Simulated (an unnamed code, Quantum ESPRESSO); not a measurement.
# 1T-GeS2, 1 layer in a field-effect set-up, part 2 of 7

Aim: where the induced charge goes and how the bands change when 1T-GeS2, 1 layer is doped by a gate.

Quantum ESPRESSO 7.5; plane-wave DFT, PBE, PseudoDojo norm-conserving pseudopotentials; geometry by the unnamed code with PAW datasets.

So far: The structure; Geometry from the unnamed code.

**3. Ground state: neutral sheet, no gate**

The neutral sheet is the reference for densities and bands.

Level of this step: plane-wave DFT, PBE, PseudoDojo norm-conserving pseudopotentials (Quantum ESPRESSO 7.5).

g0.in reads:

```
&control
  prefix = 'g0'
  outdir = './out'
  pseudo_dir = './pseudo'
  calculation = 'scf'
  tprnfor = .true.
  tefield = .true.
  dipfield = .true.
/
&system
  ibrav = 0
  nat = 3
  ntyp = 2
  ecutwfc = 70
  ecutrho = 280
  occupations = 'smearing'
  smearing = 'fd'
  degauss = 0.004
  edir = 3
  emaxpos = 0.231812
  eopreg = 0.01
  eamp = 0.0
  nbnd = 19
/
&electrons
  conv_thr = 1e-07
  mixing_beta = 0.4
  electron_maxstep = 120
  mixing_mode = 'local-TF'
/
ATOMIC_SPECIES
  S   32.0600  S.dojo-sr-pbe-0.4.1-standard.upf
  Ge  72.6300  Ge.dojo-sr-pbe-0.4.1-standard.upf
CELL_PARAMETERS angstrom
  3.44532995904922 -0.00000000000000 0.00000000000000
  -1.72266497952461 2.98374326895623 0.00000000000000
  0.00000000000000 0.00000000000000 23.78885438200000
ATOMIC_POSITIONS crystal
  S   0.666666666667 0.333333333333 0.441298267569
  Ge  0.000000000000 0.000000000000 0.500000017654
  S   0.333333333333 0.666666666667 0.558701714776
K_POINTS automatic
  12 12 1 0 0 0
```

Started as:

```
$ OMP_NUM_THREADS=1 mpirun -n 4 pw.x -nk 4 -in g0.in > g0.out
```

What it wrote:

```text
Program PWSCF v.7.5 starts
[citation notice left out]

     Parallel version (MPI & OpenMP), running on       4 processor cores
     Number of MPI processes:                 4
     Threads/MPI process:                     1

     MPI processes distributed on     1 nodes
[...]
Current dimensions of program PWSCF are:
     Max number of different atomic species (ntypx) = 10
     Max number of k-points (npk) =  40000
     Max angular momentum in pseudopotentials (lmaxx) =  4
     Presently no symmetry can be used with electric field

     K-points division:     npool     =       4
     Subspace diagonalization in iterative solution of the eigenvalue problem:
     a serial algorithm will be used

     G-vector sticks info
     --------------------
     sticks:   dense  smooth     PW     G-vecs:    dense   smooth      PW
     Sum         823     823    253               130709   130709   22705

     Using Slab Decomposition

     bravais-lattice index     =            0
     lattice parameter (alat)  =       6.5107  a.u.
     unit-cell volume          =    1650.2981 (a.u.)^3
     number of atoms/cell      =            3
     number of atomic types    =            2
     number of electrons       =        26.00
     number of Kohn-Sham states=           19
     kinetic-energy cutoff     =      70.0000  Ry
     charge density cutoff     =     280.0000  Ry
     scf convergence threshold =      1.0E-07
     mixing beta               =       0.4000
     number of iterations used =            8  local-TF  mixing
     Exchange-correlation= PBE
                           (   1   4   3   4   0   0   0)

     celldm(1)=   6.510730  celldm(2)=   0.000000  celldm(3)=   0.000000
     celldm(4)=   0.000000  celldm(5)=   0.000000  celldm(6)=   0.000000

     crystal axes: (cart. coord. in units of alat)
               a(1) = (   1.000000  -0.000000   0.000000 )
               a(2) = (  -0.500000   0.866025   0.000000 )
               a(3) = (   0.000000   0.000000   6.904667 )

     reciprocal axes: (cart. coord. in units 2 pi/alat)
               b(1) = (  1.000000  0.577350 -0.000000 )
               b(2) = (  0.000000  1.154701 -0.000000 )
               b(3) = ( -0.000000 -0.000000  0.144830 )

     PseudoPot. # 1 for S  read from file:
     ./pseudo/S.dojo-sr-pbe-0.4.1-standard.upf
     Pseudo is Norm-conserving + core correction, Zval =  6.0
     Generated using ONCVPSP code by D. R. Hamann
     Using radial grid of 1146 points,  6 beta functions with:
                l(1) =   0
                l(2) =   0
                l(3) =   1
                l(4) =   1
                l(5) =   2
                l(6) =   2

     PseudoPot. # 2 for Ge read from file:
     ./pseudo/Ge.dojo-sr-pbe-0.4.1-standard.upf
     Pseudo is Norm-conserving + core correction, Zval = 14.0
     Generated using ONCVPSP code by D. R. Hamann
     Using radial grid of 1560 points,  6 beta functions with:
                l(1) =   0
                l(2) =   0
                l(3) =   1
                l(4) =   1
                l(5) =   2
                l(6) =   2

     atomic species   valence    mass     pseudopotential
     S                 6.00    32.06000     S ( 1.00)
     Ge               14.00    72.63000     Ge( 1.00)

     No symmetry found

   Cartesian axes

     site n.     atom                  positions (alat units)
         1        S      tau(   1) = (   0.5000000   0.2886751   3.0470174  )
         2        Ge     tau(   2) = (   0.0000000   0.0000000   3.4523334  )
         3        S      tau(   3) = (  -0.0000000   0.5773503   3.8576490  )

     number of k points=    74  Fermi-Dirac smearing, width (Ry)=  0.0040
                       cart. coord. in units 2pi/alat
        k(    1) = (   0.0000000   0.0000000   0.0000000), wk =   0.0138889
        k(    2) = (   0.0000000   0.0962250   0.0000000), wk =   0.0277778
        k(    3) = (   0.0000000   0.1924501   0.0000000), wk =   0.0277778
        k(    4) = (   0.0000000   0.2886751   0.0000000), wk =   0.0277778
        k(    5) = (   0.0000000   0.3849002   0.0000000), wk =   0.0277778
        k(    6) = (   0.0000000   0.4811252   0.0000000), wk =   0.0277778
        k(    7) = (   0.0000000  -0.5773503   0.0000000), wk =   0.0138889
        k(    8) = (   0.0833333   0.0481125   0.0000000), wk =   0.0277778
        k(    9) = (   0.0833333   0.1443376   0.0000000), wk =   0.0277778
        k(   10) = (   0.0833333   0.2405626   0.0000000), wk =   0.0277778
[...]
k(   74) = (  -0.5000000  -0.8660254   0.0000000), wk =   0.0138889

     Dense  grid:   130709 G-vectors     FFT dimensions: (  36,  36, 240)

     Initial potential from superposition of free atoms

     starting charge      25.9991, renormalised to      26.0000

     negative rho (up, down):  3.825E-05 0.000E+00

     Adding external electric field

     Computed dipole along edir(3) :
        Dipole               -0.0001 Ry au,         -0.0001 Debye
        Dipole field         -0.0000 Ry au,

        Potential amp.        0.0000 Ry
        Total length         44.5049 bohr

     Starting wfcs are   17 randomized atomic wfcs +    2 random wfcs

     Self-consistent Calculation

     iteration #  1     ecut=    70.00 Ry     beta= 0.40
     Davidson diagonalization with overlap
     ethr =  1.00E-02,  avg # of iterations =  6.6

     Threshold (ethr) on eigenvalues was too large:
     Diagonalizing with lowered threshold

     Davidson diagonalization with overlap
     ethr =  3.36E-04,  avg # of iterations =  4.0

     negative rho (up, down):  5.489E-06 0.000E+00

     Adding external electric field

     Computed dipole along edir(3) :
        Dipole               -0.0074 Ry au,         -0.0188 Debye
        Dipole field         -0.0001 Ry au,

        Potential amp.        0.0050 Ry
        Total length         44.5049 bohr

     total energy              =    -222.83996437 Ry
     estimated scf accuracy    <       0.08682956 Ry

     iteration #  2     ecut=    70.00 Ry     beta= 0.40
[...]
negative rho (up, down):  1.625E-06 0.000E+00

[...]
Dipole               -0.0293 Ry au,         -0.0746 Debye
[...]
total energy              =    -222.82604508 Ry
     estimated scf accuracy    <       0.03790465 Ry

     iteration #  3     ecut=    70.00 Ry     beta= 0.40
[...]
Dipole               -0.0416 Ry au,         -0.1058 Debye
[...]
total energy              =    -222.83178665 Ry
     estimated scf accuracy    <       0.00123437 Ry

     iteration #  4     ecut=    70.00 Ry     beta= 0.40
[...]
Dipole               -0.0482 Ry au,         -0.1225 Debye
[...]
total energy              =    -222.83189728 Ry
     estimated scf accuracy    <       0.00030584 Ry

     iteration #  5     ecut=    70.00 Ry     beta= 0.40
[...]
Dipole               -0.0481 Ry au,         -0.1221 Debye
[...]
total energy              =    -222.83190381 Ry
     estimated scf accuracy    <       0.00014422 Ry

     iteration #  6     ecut=    70.00 Ry     beta= 0.40
[...]
Dipole               -0.0401 Ry au,         -0.1018 Debye
[...]
total energy              =    -222.83189437 Ry
     estimated scf accuracy    <       0.00007811 Ry

     iteration #  7     ecut=    70.00 Ry     beta= 0.40
[...]
Dipole               -0.0285 Ry au,         -0.0723 Debye
[...]
total energy              =    -222.83189387 Ry
     estimated scf accuracy    <       0.00004020 Ry

     iteration #  8     ecut=    70.00 Ry     beta= 0.40
[...]
Dipole               -0.0149 Ry au,         -0.0380 Debye
[...]
total energy              =    -222.83189289 Ry
     estimated scf accuracy    <       0.00002260 Ry

     iteration #  9     ecut=    70.00 Ry     beta= 0.40
[...]
negative rho (up, down):  8.748E-05 0.000E+00

[...]
Dipole               -0.0051 Ry au,         -0.0130 Debye
[...]
total energy              =    -222.83189370 Ry
     estimated scf accuracy    <       0.00001323 Ry

     iteration # 10     ecut=    70.00 Ry     beta= 0.40
[...]
negative rho (up, down):  1.608E-04 0.000E+00

[...]
Dipole               -0.0010 Ry au,         -0.0025 Debye
[...]
total energy              =    -222.83189563 Ry
     estimated scf accuracy    <       0.00000375 Ry

     iteration # 11     ecut=    70.00 Ry     beta= 0.40
[...]
negative rho (up, down):  1.536E-04 0.000E+00

[...]
Dipole               -0.0007 Ry au,         -0.0018 Debye
[...]
total energy              =    -222.83189636 Ry
     estimated scf accuracy    <       0.00000094 Ry

     iteration # 12     ecut=    70.00 Ry     beta= 0.40
[...]
negative rho (up, down):  5.570E-05 0.000E+00

[...]
Dipole               -0.0003 Ry au,         -0.0007 Debye
[...]
total energy              =    -222.83189687 Ry
     estimated scf accuracy    <       0.00000030 Ry

     iteration # 13     ecut=    70.00 Ry     beta= 0.40
[...]
Dipole               -0.0003 Ry au,         -0.0009 Debye
[...]
End of self-consistent calculation

          k = 0.0000 0.0000 0.0000 ( 16337 PWs)   bands (ev):

   -27.7398 -27.7398 -27.7156 -27.7095 -27.7095 -17.8818 -15.5307  -8.9497
    -4.3978  -3.7825  -3.7825  -3.4380  -3.4380  -1.0255   0.7742   1.6357
     1.6357   2.7316   2.8493

          k = 0.0000 0.0962 0.0000 ( 16329 PWs)   bands (ev):

   -27.7407 -27.7380 -27.7145 -27.7107 -27.7096 -17.7881 -15.4660  -8.9533
    -4.6249  -4.3460  -4.1351  -3.7708  -3.2850  -0.6515   1.1615   1.6741
     1.8281   2.9148   2.9485

          k = 0.0000 0.1925 0.0000 ( 16383 PWs)   bands (ev):

   -27.7436 -27.7332 -27.7143 -27.7113 -27.7102 -17.5102 -15.2841  -9.0375
    -5.9363  -4.6834  -4.6250  -4.2440  -3.2477  -0.6067   1.4559   2.2954
     2.5161   3.1477   3.4448

          k = 0.0000 0.2887 0.0000 ( 16345 PWs)   bands (ev):

   -27.7480 -27.7269 -27.7185 -27.7104 -27.7066 -17.0606 -15.0286  -9.4392
    -6.9930  -5.4295  -5.2030  -4.1135  -3.3548  -1.1957   1.7970   2.7679
     2.8583   3.5384   4.1262

          k = 0.0000 0.3849 0.0000 ( 16311 PWs)   bands (ev):

   -27.7531 -27.7223 -27.7217 -27.7094 -27.7016 -16.4688 -14.7955 -10.2245
    -7.6881  -5.8234  -5.6134  -4.0202  -3.5046  -1.8582   1.8112   2.6408
     3.0356   3.7463   4.4857

          k = 0.0000 0.4811 0.0000 ( 16337 PWs)   bands (ev):

   -27.7572 -27.7249 -27.7196 -27.7072 -27.6981 -15.8076 -14.7543 -10.9514
    -8.2088  -5.8730  -5.7968  -4.0242  -3.6212  -2.3390   1.6557   2.5680
     3.1207   3.3020   5.3783

[...]
the Fermi energy is    -2.8476 ev

!    total energy              =    -222.83189686 Ry
     estimated scf accuracy    <       0.00000005 Ry
     smearing contrib. (-TS)   =      -0.00000583 Ry
     internal energy E=F+TS    =    -222.83189104 Ry

     The total energy is F=E-TS. E is the sum of the following terms:
     one-electron contribution =   -1315.31934887 Ry
     hartree contribution      =     663.07480089 Ry
     xc contribution           =     -56.35281689 Ry
     ewald contribution        =     485.76547383 Ry
     electric field correction =       0.00000000 Ry

     convergence has been achieved in  13 iterations

     Forces acting on atoms (cartesian axes, Ry/au):

     atom    1 type  1   force =    -0.00000031   -0.00000027   -0.00031639
     atom    2 type  2   force =    -0.00000000    0.00000041   -0.00010836
     atom    3 type  1   force =     0.00000032   -0.00000014    0.00042475

     Total force =     0.000541     Total SCF correction =     0.000530
     SCF correction compared to forces is large: reduce conv_thr to get better values

[...]
=------------------------------------------------------------------------------=
   JOB DONE.
=------------------------------------------------------------------------------=
```

This step gave:

- free energy: -3031.7824 eV
- Fermi energy: -2.848 eV
- dipole along the normal: -1.87e-4 e·Å
- valence top, on the run's zero: -3.248 eV
- conduction bottom, on the run's zero: -2.509 eV
- gap by band count: 0.7391 eV

The run needed 13 iterations to bring the estimated error under 1e-07 Ry.

**4. Valence density**

plot_num = 0 writes the valence density.

g0.rho.in reads:

```
&inputpp
  prefix = 'g0'
  outdir = './out'
  filplot = 'g0.rho.dat'
  plot_num = 0
/
```

Started as:

```
$ OMP_NUM_THREADS=1 mpirun -n 4 pp.x -in g0.rho.in > g0.rho.out
```

What it wrote:

```text
[banner, memory and clock lines left out]
Program POST-PROC v.7.5 starts

          URL

     ./out/g0.save/

     IMPORTANT: XC functional enforced from input :
     Exchange-correlation= PBE
                           (   1   4   3   4   0   0   0)
     Any further DFT definition will be discarded
     Please, verify this is what you really want

     Adding external electric field

     Computed dipole along edir(3) :
        Dipole               -0.0003 Ry au,         -0.0009 Debye
        Dipole field         -0.0000 Ry au,

        Potential amp.        0.0002 Ry
        Total length         44.5049 bohr

     Calling punch_plot, plot_num =   0
     Writing data to file  g0.rho.dat
     Message from routine chdens:
     namelist plot not found or invalid, exiting
```

This step gave:

- electrons by integration: 26.00 e

Mean over planes. The valence density, planar mean by z:

| z (Å) | valence density, planar mean (e/Å³) |
| --- | --- |
| 7 | 4.5e-5 |
| 8 | 9.8e-4 |
| 9 | 0.0225 |
| 10 | 0.302 |
| 11 | 0.430 |
| 12 | 1.30 |
| 13 | 0.421 |
| 14 | 0.215 |
| 15 | 0.0116 |
| 16 | 5.1e-4 |
| 17 | 2.3e-5 |

Valence density in the ca plane at fractional y = 0.000, with atoms of Ge within 0.2 Å of it. It is the smooth field of the valence electrons, not physical close to the nuclei.

Values in units of 1e0 e/Å³, 5 rows by 16 columns, each cell a mean:
```
0.0 0.0 0.0 0.0 0.0 0.0 0.0 0.1 3.7 3.5 0.1 0.0 0.0 0.0 0.0 0.0
0.0 0.0 0.0 0.0 0.0 0.0 0.1 0.3 0.3 0.3 0.3 0.1 0.0 0.0 0.0 0.0
0.0 0.0 0.0 0.0 0.0 0.0 0.1 0.4 0.2 0.3 0.4 0.1 0.0 0.0 0.0 0.0
0.0 0.0 0.0 0.0 0.0 0.0 0.1 0.2 0.5 0.5 0.2 0.0 0.0 0.0 0.0 0.0
0.0 0.0 0.0 0.0 0.0 0.0 0.0 0.1 4.7 4.6 0.1 0.0 0.0 0.0 0.0 0.0
```
Columns run along c (16.0 Å, from fractional 0.13 to 0.81 of the cell), rows up along a (3.4 Å). Atoms in or near the plane, at fractional coordinates: Ge at (0.50, 0.00).

**5. Electrostatic potential**

The neutral sheet's potential is written as the reference.

g0.pot.in reads:

```
&inputpp
  prefix = 'g0'
  outdir = './out'
  filplot = 'g0.pot.dat'
  plot_num = 11
/
```

Started as:

```
$ OMP_NUM_THREADS=1 mpirun -n 4 pp.x -in g0.pot.in > g0.pot.out
```

(Part 2 of 7 ends here.)

[Logs are printed without paths, hosts, clocks, repeated set-up lines and the standing remarks that a program may print on its own settings, such as how far it seeks lower states.]

[Hosts, paths, dates, database ids (printed as entryN), source tags and the programs' standing remarks are cut or masked in the printed files.]

[Maps of the electrostatic potential energy from the unnamed code leave out the sawtooth potential of an applied field or a dipole correction, so their vacuum need not be flat; planar profiles and work functions include it.]
